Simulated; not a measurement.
# Calculated records

### Ca2C (model cell, started as antifluorite): from the cell to its phonons

It takes space group Fm-3m (No. 225, cubic). The conventional cell has a = 6.205 Å, b = 6.205 Å, c = 6.205 Å, α = 90.00°, β = 90.00°, γ = 90.00°. Nearest to C lie 8 Ca at 2.69 Å. Ca has 4 C at 2.69 Å nearest. Farther neighbours are not listed.

```xyz
3
Lattice="0.0000 3.1026 3.1026 3.1026 0.0000 3.1026 3.1026 3.1026 0.0000" Properties=species:S:1:pos:R:3 pbc="T T T"
C     0.0000    0.0000    0.0000
Ca    1.5513    1.5513    1.5513
Ca    4.6539    4.6539    4.6539
```

```
method                                                  : DFT PBEsol, scalar-relativistic, plane waves, PAW
program                                                 : unnamed code
settings of one run                                     : cutoff 420 eV, 12×12×12 k-mesh, 4×4×4 q-mesh, Gaussian occupations, smearing width 0.01 eV
cost                                                    : 2 runs, 5.1 min in all on 4 threads of Arm Neoverse V2, shared host (the runs of this entry)
notes                                                   : The structure was built from a prototype and need not be the compound’s stable phase. The program’s warnings: eigensolver not converged, phonon interpolation lacks quadrupole term and vibrations at or below zero. The program warns that the interpolation holds no quadrupole term, so branches close to Γ can be off in this crystal. A phonon run warned that its eigensolver left some bands unconverged in a pass. The starting cell was built on a prototype and not taken from a measurement, so the phase need not exist. These are harmonic frequencies at zero temperature: anharmonic shifts, linewidths and thermal expansion are left out.
space group (within 0.01 Å)                             : Fm-3m
volume per atom                                         : 19.9 Å³
gap on the k-mesh                                       : 0.162 eV
highest optical mode at the zone centre (no LO-TO term) : 251 cm⁻¹
lowest optical zone-centre mode                         : 225 cm⁻¹
lowest mode on the q mesh (acoustic modes at Γ apart)   : -59.7 cm⁻¹
highest frequency on the path or at a solved wavevector : 417 cm⁻¹
imaginary modes on the 4×4×4 q mesh                     : yes
```

Modes are clearly imaginary (beyond 10i cm⁻¹) at 2 of the 8 irreducible wavevectors, most at q = (0, -0.5, -0.5) (59.7i cm⁻¹), so this structure is not a minimum of the energy. Without the field, the optical modes at Γ span 225 to 251 cm⁻¹.

[Logs are printed without paths, hosts, clocks, repeated set-up lines and the standing remarks that a program may print on its own settings, such as how far it seeks lower states.]

[Hosts, paths, dates, database ids (printed as entryN), source tags and the programs' standing remarks are cut or masked in the printed files.]
